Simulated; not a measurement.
# Li on Ag(100): change of the work function, part 4 of 5

How does Li on the hollow site change the work function of Ag(100) as the layer fills?

Plane-wave DFT, RPBE, built-in PAW.

So far, work function, upper face (eV): step 2 (the clean slab) 4.04; step 3 (17 atoms, coverage 0.25 ML, cell 2x2) 2.52; step 4 (18 atoms, coverage 0.5 ML, cell 2x2) 2.36; step 5 (5 atoms, coverage 1 ML, cell 1x1) 2.95.

## 7. The slab at 0.25 ML, atoms frozen

This step: plane-wave DFT, RPBE, built-in PAW.

System of this step: Li/Ag(100). The cell holds 17 atoms: 16 Ag and 1 Li. Cell: a = 5.784 Å, b = 5.784 Å, c = 26.392 Å, α = 90.0°, β = 90.0°, γ = 90.0°. Vacuum lies along c.

To see where the charge goes, the covered slab, the bare substrate and the adsorbate layer are each run at the same frozen positions and on the same grid.

input.yaml reads:

```yaml
crystal:
  lattice:
    - [5.7841334702, 0.0, 0.0]
    - [0.0, 5.7841334702, 0.0]
    - [0.0, 0.0, 26.39209437]
  atoms:
    - { symbol: Ag, position: [0.25, 0.25, 0.3410112087] }
    - { symbol: Ag, position: [0.0, 0.0, 0.4184965333] }
    - { symbol: Ag, position: [0.25, 0.25, 0.5014031624] }
    - { symbol: Ag, position: [-0.0012469969, -0.0012469969, 0.5846900281] }
    - { symbol: Ag, position: [0.25, 0.75, 0.3410112087] }
    - { symbol: Ag, position: [0.0, 0.5, 0.4184965333] }
    - { symbol: Ag, position: [0.25, 0.75, 0.5012823087] }
    - { symbol: Ag, position: [-0.0012469969, 0.5012469969, 0.5846900281] }
    - { symbol: Ag, position: [0.75, 0.25, 0.3410112087] }
    - { symbol: Ag, position: [0.5, 0.0, 0.4184965333] }
    - { symbol: Ag, position: [0.75, 0.25, 0.5012823087] }
    - { symbol: Ag, position: [0.5012469969, -0.0012469969, 0.5846900281] }
    - { symbol: Ag, position: [0.75, 0.75, 0.3410112087] }
    - { symbol: Ag, position: [0.5, 0.5, 0.4184965333] }
    - { symbol: Ag, position: [0.75, 0.75, 0.5016360974] }
    - { symbol: Ag, position: [0.5012469969, 0.5012469969, 0.5846900281] }
    - { symbol: Li, position: [0.25, 0.25, 0.6537724607] }
kpoints:
  mp_grid: { grid: [5, 5, 1] }
hamiltonian:
  xc: rpbe
scf:
  occupations: { method: fermi_dirac, width: 0.1 }
  convergence: { dr2_threshold: 1.0e-08 }
efield:
  axis: 3
  dipole_correction: true
  ramp_position: 0.97
  ramp_width: 0.06
output:
  write_potential: true
  write_density: true
  volumetric_format: npy
```

Command:

```sh
dft run input.yaml --threads 4 --pin off --max-ram 12288MiB --backend cpu --events-out ev --progress --plain --runs-dir out
```

Numbers of over 12 decimals in the logs are rounded to 6 here.

Output:

```text
[...]
Crystal: 17 atoms, lattice volume = 882.979 Å³
Basis set: ecut = 420 eV, 17357 PW (Γ)
Bands: 185, of which v1, the nominal top of the filled ones, is band 154 counted from 1 (153 counted from 0)
Symmetry: 8 space group operations
[...]
k-points: 6 of 25
[...]
SCF iter   1: F=—  HF=-121779.640340 eV  |F-HF|=—  |Δ(HF+E_count)|=         —  Δρ=3.27e-3  dr2=4.30e-1  ethr=1.77e-3  p=0.269 e·Å  D=5.51e-2 V/Å  ΔV_dip=-1.45 eV  dr2_dipole=1.17e-1  V_vac-E_F(+/−)=2.48/3.93 eV  ⟨swp⟩=7.7  Hψ=4682  notcnv=0  defer=45
[...]
SCF iter  10: F=-121779.617764 eV  HF=-121779.617764 eV  |F-HF|=1.09e-9  |Δ(HF+E_count)|=   1.19e-8  Δρ=3.76e-7  dr2=1.38e-9  ethr=3.26e-12  p=0.281 e·Å  D=5.75e-2 V/Å  ΔV_dip=-1.52 eV  dr2_dipole=8.05e-12  V_vac-E_F(+/−)=2.52/4.04 eV  ⟨swp⟩=4.0  Hψ=2608  notcnv=0
SCF 1 converged in 10 iterations: F = -121779.617764 eV  dr2 = 1.38e-9
[...]
WARN: The output density's exchange-correlation potential varies sharply where the density is thin. Do not read a vacuum level from v_tot or v_xc, or from such a field of the output density. On a cell that repeats whose density bears no net charge and no dipole along the vacuum's axis use v_es (v_loc + v_h of the components); under efield.dipole_correction with no amplitude use v_es + v_field, which holds any externa [...]
SCF converged after 10 iterations
Free energy (F): -121779.617764 eV
[...]
Internal energy: -121779.447099 eV  (E = F + TS)
E sigma→0 (E₀):  -121779.532432 eV
Entropy (-TS):   -0.170665 eV (-10.039 meV/atom)
Fermi energy:    3.272296 eV
Dipole field:    D = 0.057546 V/Å  (p = 0.280803 e·Å, saw-weighted, corrected)
Work function:   Φ+ = 2.5171 eV   Φ− = 4.0359 eV
[...]
--- Band table (eV; the first three rows and the last of 6) ---
  k-point 0: bands = [... 150 lower, 2.8836, 2.9007, 2.9007, 3.1927, 3.3984, 3.4105, 3.4105, 3.9919, ... 27 higher]
  k-point 1: bands = [... 150 lower, 2.7050, 3.1269, 3.1379, 3.2876, 3.6366, 3.7644, 4.3089, 4.9281, ... 27 higher]
  k-point 2: bands = [... 150 lower, 2.2069, 3.4152, 3.6875, 3.6980, 4.2995, 4.4106, 4.4750, 4.5289, ... 27 higher]
  k-point 5: bands = [... 150 lower, 1.4208, 1.4291, 2.2661, 2.3557, 3.1572, 3.2033, 4.1434, 4.3273, ... 27 higher]
```

Wall time 44 s (4 threads of Arm Neoverse V1, shared host); peak memory 3.3 GiB.

Numbers from this step:

```
energy at zero smearing        : -121779.5324 eV
work function, upper face      : 2.517 eV
work function, lower face      : 4.036 eV
dipole along the normal        : 0.2808 e·Å
step between the vacuum levels : -1.519 eV
```

The work function of the upper face is 2.52 eV.

## 8. The substrate of the 0.25 ML cell alone

System of this step: Li/Ag(100), substrate alone, atoms held. The cell holds 16 atoms: 16 Ag. Its edges and angles: a = 5.784 Å, b = 5.784 Å, c = 26.392 Å, α = 90.0°, β = 90.0°, γ = 90.0°. Vacuum lies along c.

The second part, atoms unmoved.

input.yaml, as its differences from that of step 7:

```diff
@@ -22,3 +22,2 @@
     - { symbol: Ag, position: [0.5012469969, 0.5012469969, 0.5846900281] }
-    - { symbol: Li, position: [0.25, 0.25, 0.6537724607] }
 kpoints:
```

Output:

```text
[...]
Crystal: 16 atoms, lattice volume = 882.979 Å³
Basis set: ecut = 420 eV, 17357 PW (Γ)
Bands: 183, of which v1, the nominal top of the filled ones, is band 152 counted from 1 (151 counted from 0)
Symmetry: 8 space group operations
[...]
k-points: 6 of 25
[...]
SCF iter   1: F=—  HF=-121573.949714 eV  |F-HF|=—  |Δ(HF+E_count)|=         —  Δρ=3.31e-3  dr2=1.16e-1  ethr=1.77e-3  p=-0.012 e·Å  D=-2.46e-3 V/Å  ΔV_dip=0.07 eV  dr2_dipole=6.48e-3  V_vac-E_F(+/−)=4.05/3.98 eV  ⟨swp⟩=6.5  Hψ=4288  notcnv=0  defer=55
[...]
SCF iter   9: F=-121573.941632 eV  HF=-121573.941632 eV  |F-HF|=2.20e-9  |Δ(HF+E_count)|=  8.15e-10  Δρ=5.20e-7  dr2=3.36e-9  ethr=3.29e-12  p=-0.010 e·Å  D=-2.15e-3 V/Å  ΔV_dip=0.06 eV  dr2_dipole=6.34e-12  V_vac-E_F(+/−)=4.07/4.01 eV  ⟨swp⟩=20.5  Hψ=4768  notcnv=0
SCF 1 converged in 9 iterations: F = -121573.941632 eV  dr2 = 3.36e-9
[...]
SCF converged after 9 iterations
Free energy (F): -121573.941632 eV
[...]
Internal energy: -121573.797885 eV  (E = F + TS)
E sigma→0 (E₀):  -121573.869759 eV
Entropy (-TS):   -0.143747 eV (-8.984 meV/atom)
Fermi energy:    2.656438 eV
Dipole field:    D = -0.002147 V/Å  (p = -0.010477 e·Å, saw-weighted, corrected)
Work function:   Φ+ = 4.0680 eV   Φ− = 4.0113 eV
[...]
--- Band table (eV; the first three rows and the last of 6) ---
  k-point 0: bands = [... 148 lower, 2.2641, 2.2970, 2.3137, 2.3137, 2.7935, 2.7935, 2.8860, 2.8932, ... 27 higher]
  k-point 1: bands = [... 148 lower, 1.0767, 2.5139, 2.5499, 2.5749, 2.9022, 3.1559, 3.2257, 4.1215, ... 27 higher]
  k-point 2: bands = [... 148 lower, 0.9498, 1.8231, 3.0972, 3.1116, 3.2837, 3.8645, 3.8729, 4.0480, ... 27 higher]
  k-point 5: bands = [... 148 lower, 0.5404, 0.9293, 0.9293, 1.8582, 1.8787, 2.7897, 2.7924, 3.7813, ... 27 higher]
```

Elapsed: 41 s, on 4 threads; peak memory 3.2 GiB; 2.7 min of CPU time.

This step gave:

```yaml
energy_at_zero_smearing: -121573.8698 eV
work_function_upper_face: 4.068 eV
work_function_lower_face: 4.011 eV
dipole_along_the_normal: -0.01048 e·Å
step_between_the_vacuum_levels: 0.05665 eV
```

The work function of the upper face is 4.07 eV.

## 9. The adsorbate layer of the 0.25 ML cell alone

System of this step: Li/Ag(100), adsorbate layer alone, atoms held. The cell holds 1 atom: 1 Li. Cell: a = 5.784 Å, b = 5.784 Å, c = 26.392 Å, α = 90.0°, β = 90.0°, γ = 90.0°. Vacuum lies along c.

The third part; a free layer of atoms may carry a moment, so spin is on.

input.yaml, the sections that differ from step 8:

```yaml
crystal:
  lattice:
    - [5.7841334702, 0.0, 0.0]
    - [0.0, 5.7841334702, 0.0]
    - [0.0, 0.0, 26.39209437]
  atoms:
    - { symbol: Li, position: [0.25, 0.25, 0.6537724607], spin: 1.0 }
magnetization:
  spin_polarized: true
# kpoints, hamiltonian, scf, efield, output: as in step 8
```

Output:

```text
[...]
Crystal: 1 atoms, lattice volume = 882.979 Å³
Basis set: ecut = 420 eV, 17357 PW (Γ)
Bands: 6, of which v1, the nominal top of the filled ones, is band 2 counted from 1 (1 counted from 0)
Symmetry: 8 space group operations
k-points: 6 of 25
[...]
Starting moments: Σ|m| = 1 μB on 1 of 1 site
[...]
SCF iter   7: F=—  HF=-203.933183 eV  |F-HF|=—  |Δ(HF+E_count)|=   1.26e-2  Δρ=1.82e-3 (↑1.82e-3 ↓1.82e-3)  dr2=9.97e-8  dr2_m=2.69e-2  M=0.425 μB ∫|m|=0.425 μB  β_m=1.20  ethr=2.71e-8  p=-0.000 e·Å  D=-1.64e-7 V/Å  ΔV_dip=0.00 eV  dr2_dipole=3.21e-12  V_vac-E_F(+/−)=2.97/2.97 eV  ⟨swp⟩=2.9  Hψ=123  notcnv=0
[...]
spin-set hold released at iteration 7 (site moments contracting): the magnetisation degrees of freedom join the quasi-Newton model from the next iteration; the mixer history was flushed
SCF iter   8: F=—  HF=-203.925666 eV  |F-HF|=—  |Δ(HF+E_count)|=   7.52e-3  Δρ=3.51e-4 (↑3.48e-4 ↓3.51e-4)  dr2=1.27e-6  dr2_m=9.88e-4  M=0.419 μB ∫|m|=0.419 μB  β_m=1.20  ethr=3.32e-9  p=0.000 e·Å  D=1.80e-7 V/Å  ΔV_dip=-0.00 eV  dr2_dipole=3.38e-13  V_vac-E_F(+/−)=2.97/2.97 eV  ⟨swp⟩=4.8  Hψ=138  notcnv=0  κ⁻¹=1.0e0(r=1)
density mixer auto → broyden: no gap read (density of states about μ 0.89 of a free-electron gas's, 8 screened modes)
SCF iter   9: F=—  HF=-203.938162 eV  |F-HF|=—  |Δ(HF+E_count)|=   1.25e-2  Δρ=1.31e-5 (↑1.18e-5 ↓1.31e-5)  dr2=2.01e-6  dr2_m=1.14e-6  M=0.417 μB ∫|m|=0.417 μB  β_m=1.20  ethr=3.32e-9  p=0.000 e·Å  D=2.74e-7 V/Å  ΔV_dip=-0.00 eV  dr2_dipole=1.15e-14  V_vac-E_F(+/−)=2.97/2.97 eV  ⟨swp⟩=3.5  Hψ=115  notcnv=0  κ⁻¹=4.3e-5(r=2)
[...]
SCF iter  21: F=-203.946187 eV  HF=-203.946187 eV  |F-HF|=2.06e-9  |Δ(HF+E_count)|=   2.37e-9  Δρ=1.55e-8 (↑1.55e-8 ↓1.24e-8)  dr2=2.24e-12  dr2_m=1.43e-12  M=0.342 μB ∫|m|=0.342 μB  ethr=1.00e-12  p=0.000 e·Å  D=3.54e-7 V/Å  ΔV_dip=-0.00 eV  dr2_dipole=1.30e-16  V_vac-E_F(+/−)=2.98/2.98 eV  ⟨swp⟩=5.7  Hψ=323  notcnv=0
SCF 1 converged in 21 iterations: F = -203.946187 eV  dr2 = 2.24e-12
[...]
this state was not tested for a lower state beside it, because the mixer in use, unlike msr1, does not test its closes by its own steps (another_mixer; see scf.mixing.algorithm and scf.lower_state_search)
SCF converged after 21 iterations
Magnetization: 0.3423 μB (1.6711 up, 1.3289 down)
Absolute magnetization: 0.3423 μB (∫|ρ↑−ρ↓|, with the PAW one-centre terms)
[...]
Per-site moments (μB) at R_I (Å): [(0.267783, 2.385955)]
Free energy (F): -203.946187 eV
[...]
Internal energy: -203.880975 eV  (E = F + TS)
E sigma→0 (E₀):  -203.913581 eV
Entropy (-TS):   -0.065212 eV (-65.212 meV/atom)
Fermi energy:    -2.799783 eV
Dipole field:    D = 0.000000 V/Å  (p = 0.000002 e·Å, saw-weighted, corrected)
Work function:   Φ+ = 2.9769 eV   Φ− = 2.9769 eV
[...]
--- Band table (eV; the first three rows and the last of 12) ---
[...]
```

The job ended after 6.9 s (4 threads; peak memory 0.8 GiB; 25 s of CPU time).

Numbers from this step:

```yaml
energy_at_zero_smearing: -203.9136 eV
total_moment: 0.3423 μB
site_moments: 0.2678 μB
work_function_upper_face: 2.977 eV
dipole_along_the_normal: 1.77e-6 e·Å
```

Site moment by atom:

| atom | site moment (μB) |
| --- | --- |
| Li1 | 0.268 |

The free layer carries a moment of 0.3 μB a cell.

## 10. Where the charge went at 0.25 ML

This step: plane-wave DFT, RPBE, built-in PAW; density difference on adsorption.

The densities of the parts are taken from that of the whole and averaged over planes; the first moment of what is left gives the step in the potential.

Numbers from this step:

```yaml
largest_charge_moved: 0.006396 e/Å²
potential_step_from_the_moved_charge: -1.576 eV
```

Planar mean, whole system less its parts. Electron density difference against z:

| z (Å) | electron density difference (e/Å³) |
| --- | --- |
| 4 | -6.0e-7 |
| 5 | -2.6e-6 |
| 6 | -4.8e-6 |
| 7 | 2.4e-5 |
| 8 | 1.2e-4 |
| 9 | -9.5e-5 |
| 10 | -1.6e-4 |
| 11 | -1.1e-4 |
| 12 | 4.4e-5 |
| 13 | -5.9e-5 |
| 14 | 5.0e-4 |
| 15 | -0.00282 |
| 16 | 0.00232 |
| 17 | 0.00539 |
| 18 | -0.00370 |
| 19 | -0.00247 |
| 20 | -6.0e-4 |
| 21 | -1.2e-4 |
| 22 | -2.2e-5 |
| 23 | -3.4e-6 |
| 24 | -5.1e-7 |

Planar mean, whole system less its parts. The electrons moved below z by z:

| z (Å) | electrons moved below z (e/Å²) |
| --- | --- |
| 4 | -4.0e-7 |
| 5 | -2.0e-6 |
| 6 | -6.3e-6 |
| 7 | -3.3e-7 |
| 8 | 8.8e-5 |
| 9 | 6.0e-5 |
| 10 | 2.7e-6 |
| 11 | -4.3e-5 |
| 12 | -7.1e-5 |
| 13 | -7.8e-5 |
| 14 | 3.5e-4 |
| 15 | -0.00159 |
| 16 | -0.00280 |
| 17 | 0.00543 |
| 18 | 0.00505 |
| 19 | 0.00156 |
| 20 | 3.3e-4 |
| 21 | 6.2e-5 |
| 22 | 1.0e-5 |
| 23 | 1.5e-6 |
| 24 | 1.5e-7 |

## 11. Varying the input

This step: plane-wave DFT, RPBE, built-in PAW.

System of this step: Li/Ag(100). The cell holds 5 atoms: 4 Ag and 1 Li. Its edges and angles: a = 2.892 Å, b = 2.892 Å, c = 26.392 Å, α = 90.0°, β = 90.0°, γ = 90.0°. Vacuum lies along c.

A run with a changed input: it repeats the earlier run at 1 ML with relax.f_tol from 0.02 to 0.1, relax.max_displacement to 0.1 and scf.eigensolver.kind to davidson.

input.yaml reads:

```yaml
crystal:
  lattice:
    - [2.8920667351, 0.0, 0.0]
    - [0.0, 2.8920667351, 0.0]
    - [0.0, 0.0, 26.39209437]
  atoms:
    - { symbol: Ag, position: [0.5, 0.5, 0.3410112087] }
    - { symbol: Ag, position: [0.0, 0.0, 0.4184965333] }
    - { symbol: Ag, position: [0.5, 0.5, 0.5014814386] }
    - { symbol: Ag, position: [0.0, 0.0, 0.5828796184] }
    - { symbol: Li, position: [0.5, 0.5, 0.6589887913] }
kpoints:
  mp_grid: { grid: [10, 10, 1] }
hamiltonian:
  xc: rpbe
scf:
  occupations: { method: fermi_dirac, width: 0.1 }
  convergence: { dr2_threshold: 1.0e-08 }
  eigensolver: { kind: davidson }
efield:
  axis: 3
  dipole_correction: true
  ramp_position: 0.97
  ramp_width: 0.06
relax:
  f_tol: 0.1
  max_steps: 60
  constraints: [{ sites: [0, 1] }]
  max_displacement: 0.1
output:
  bader: true
  write_potential: true
  write_density: true
  volumetric_format: npy
```

Output:

```text
[...]
Crystal: 5 atoms, lattice volume = 220.745 Å³
Basis set: ecut = 420 eV, 4309 PW (Γ), exchange–correlation on 40×40×360 points (8 copies of the dense FFT grid, shifted against one another)
Bands: 48, of which v1, the nominal top of the filled ones, is band 40 counted from 1 (39 counted from 0)
Symmetry: 8 space group operations
[...]
k-points: 21 of 100
[...]
SCF iter   1: F=—  HF=-30599.229208 eV  |F-HF|=—  |Δ(HF+E_count)|=         —  Δρ=2.87e-3  dr2=1.31e-1  ethr=1.77e-3  p=0.046 e·Å  D=3.75e-2 V/Å  ΔV_dip=-0.99 eV  dr2_dipole=1.74e-2  V_vac-E_F(+/−)=2.97/3.96 eV  ⟨swp⟩=13.6  Hψ=4628  notcnv=0  reapply=1
[...]
SCF iter  10: F=-30599.218300 eV  HF=-30599.218300 eV  |F-HF|=2.34e-9  |Δ(HF+E_count)|=   1.47e-8  Δρ=1.18e-6  dr2=3.47e-9  ethr=2.62e-11  p=0.042 e·Å  D=3.42e-2 V/Å  ΔV_dip=-0.90 eV  dr2_dipole=2.61e-10  V_vac-E_F(+/−)=3.09/3.99 eV  ⟨swp⟩=3.7  Hψ=2276  notcnv=0
SCF 1 converged in 10 iterations: F = -30599.218300 eV  dr2 = 3.47e-9
  Residual-converged pass: ⟨swp⟩=5.9  Hψ=4109  notcnv=0  max |occ|·‖R‖ = 9.9e-9 eV (tolerance 1.0e-8 eV)  dr2=3.53e-9  dr2_onsite=2.71e-10  max |Δocc| = 4.8e-9
[...]
relax step   1: F+E_penalty+E_count = -30599.21830048 eV  Δ(F+E_penalty+E_count) = +0.000e0 eV  max|allowed force component| = 3.304e-1 eV/Å  Δτ_max = 0.0000 Å  (10 SCF iters, accepted)
[...]
SCF iter   9: F=-30599.237840 eV  HF=-30599.237840 eV  |F-HF|=2.63e-9  |Δ(HF+E_count)|=   7.61e-8  Δρ=1.14e-6  dr2=5.70e-9  ethr=3.69e-11  p=0.049 e·Å  D=3.98e-2 V/Å  ΔV_dip=-1.05 eV  dr2_dipole=1.72e-10  V_vac-E_F(+/−)=2.93/3.98 eV  ⟨swp⟩=3.6  Hψ=2261  notcnv=0
SCF 2 converged in 9 iterations: F = -30599.237840 eV  dr2 = 5.70e-9
[...]
relax step   2: F+E_penalty+E_count = -30599.23784044 eV  Δ(F+E_penalty+E_count) = -1.954e-2 eV  max|allowed force component| = 9.608e-2 eV/Å  Δτ_max = 0.0982 Å  (9 SCF iters, accepted)
[...]
SCF converged after 9 iterations
Free energy (F): -30599.237840 eV
[...]
Internal energy: -30599.179326 eV  (E = F + TS)
E sigma→0 (E₀):  -30599.208583 eV
Entropy (-TS):   -0.058514 eV (-11.703 meV/atom)
Fermi energy:    3.481620 eV
Dipole field:    D = 0.039793 V/Å  (p = 0.048544 e·Å, saw-weighted, corrected)
Work function:   Φ+ = 2.9306 eV   Φ− = 3.9808 eV
[...]
--- Forces (eV/Å), atoms counted from 1 ---
  atom   1  Ag    -0.00000000     0.00000000    -0.28768429
  atom   2  Ag    -0.00000000     0.00000000     0.28978482
  atom   3  Ag     0.00000000     0.00000000     0.06110099
  atom   4  Ag    -0.00000000     0.00000000    -0.09607918
  atom   5  Li     0.00000000     0.00000000     0.03285986
  max |Σ_I F_I| component: 1.78e-5 eV/Å
--- Band table (eV; the first three rows and the last of 21) ---
  k-point 0: bands = [... 36 lower, 0.2609, 0.4216, 0.4468, 0.4468, 1.8790, 3.4946, 4.5309, 6.2370, ... 4 higher]
  k-point 1: bands = [... 36 lower, 0.1789, 0.3603, 0.4757, 0.5969, 2.1839, 3.7233, 4.8828, 6.4190, ... 4 higher]
  k-point 2: bands = [... 36 lower, 0.0672, 0.2981, 0.4690, 1.1255, 2.8425, 4.3419, 5.7678, 6.9679, ... 4 higher]
  k-point 20: bands = [... 36 lower, 0.8806, 5.6318, 5.6318, 6.8079, 6.8079, 8.7363, 8.7846, 8.7846, ... 4 higher]
--- Relaxed structure (2 steps of the walk, 2 accepted, 0 SCFs on fresh bases) ---
  F+E_penalty+E_count = -30599.23784044 eV   max|allowed force component| = 9.608e-2 eV/Å
  atoms:
    - { symbol: Ag, position: [0.500000, 0.500000, 0.341011] }
    - { symbol: Ag, position: [0.0, 0.0, 0.4184965333] }
    - { symbol: Ag, position: [0.500000, 0.500000, 0.501386] }
    - { symbol: Ag, position: [0, 0.0, 0.586601] }
    - { symbol: Li, position: [0.500000, 0.500000, 0.655745] }
--- Bader charges: 5 sites ---
  site symbol  charge [e]  shift [e]
     0     Ag     -0.0190     0.0000
     1     Ag      0.0229     0.0000
     2     Ag     -0.0110     0.0000
     3     Ag     -0.8089     0.0005
     4     Li      0.8159     0.0005
  estimated error of the sums over rays = 3.3e-4 e
```

It took 19 s on 4 threads; peak memory 0.56 GiB; 73 s of CPU time.

The steps of the relaxation:

| step | energy less that of the first step (eV) | largest force component (eV/Å) |
| --- | --- | --- |
| 1 | 0.0000 | 0.3304 |
| 2 | -0.0195 | 0.0961 |

The run keeps the 8 symmetry operations that it works with, so distortions that break them were not tested.

The atoms that moved most (Å):

| atom | dx | dy | dz | length |
| --- | --- | --- | --- | --- |
| Ag4 | 0.000 | 0.000 | 0.098 | 0.098 |
| Li5 | 0.000 | 0.000 | -0.086 | 0.086 |

Final coordinates:

```
Ag Li
1.0
     2.89207    0.00000    0.00000
     0.00000    2.89207    0.00000
     0.00000    0.00000   26.39209
Ag Li
4 1
Direct
  0.50000 0.50000 0.34101
  0.00000 0.00000 0.41850
  0.50000 0.50000 0.50139
  0.00000 0.00000 0.58660
  0.50000 0.50000 0.65575
```

This step gave:

```yaml
energy_at_zero_smearing: -30599.2086 eV
work_function_upper_face: 2.931 eV
work_function_lower_face: 3.981 eV
dipole_along_the_normal: 0.04854 e·Å
step_between_the_vacuum_levels: -1.050 eV
```

| quantity | this run | earlier run | difference |
| --- | --- | --- | --- |
| work function, upper face (eV) | 2.931 | 2.951 | -0.021 |
| work function, lower face (eV) | 3.981 | 3.982 | -0.0013 |
| dipole along the normal (e·Å) | 0.04854 | 0.04765 | 8.9e-4 |

What moves beyond 0.01 in its unit (for the dipole 0.5 % and 5e-5 e·Å): dipole along the normal (+0.00089 e·Å) and work function, upper face (-0.0205 eV).

[end of part 4 of 5]

[Logs are printed without paths, hosts, clocks, repeated set-up lines and the standing remarks that a program may print on its own settings, such as how far it seeks lower states.]

[Hosts, paths, dates, database ids (printed as entryN), source tags and the programs' standing remarks are cut or masked in the printed files.]

[Maps of the electrostatic potential energy from the program leave out the sawtooth potential of an applied field or a dipole correction, so their vacuum need not be flat; planar profiles and work functions include it.]
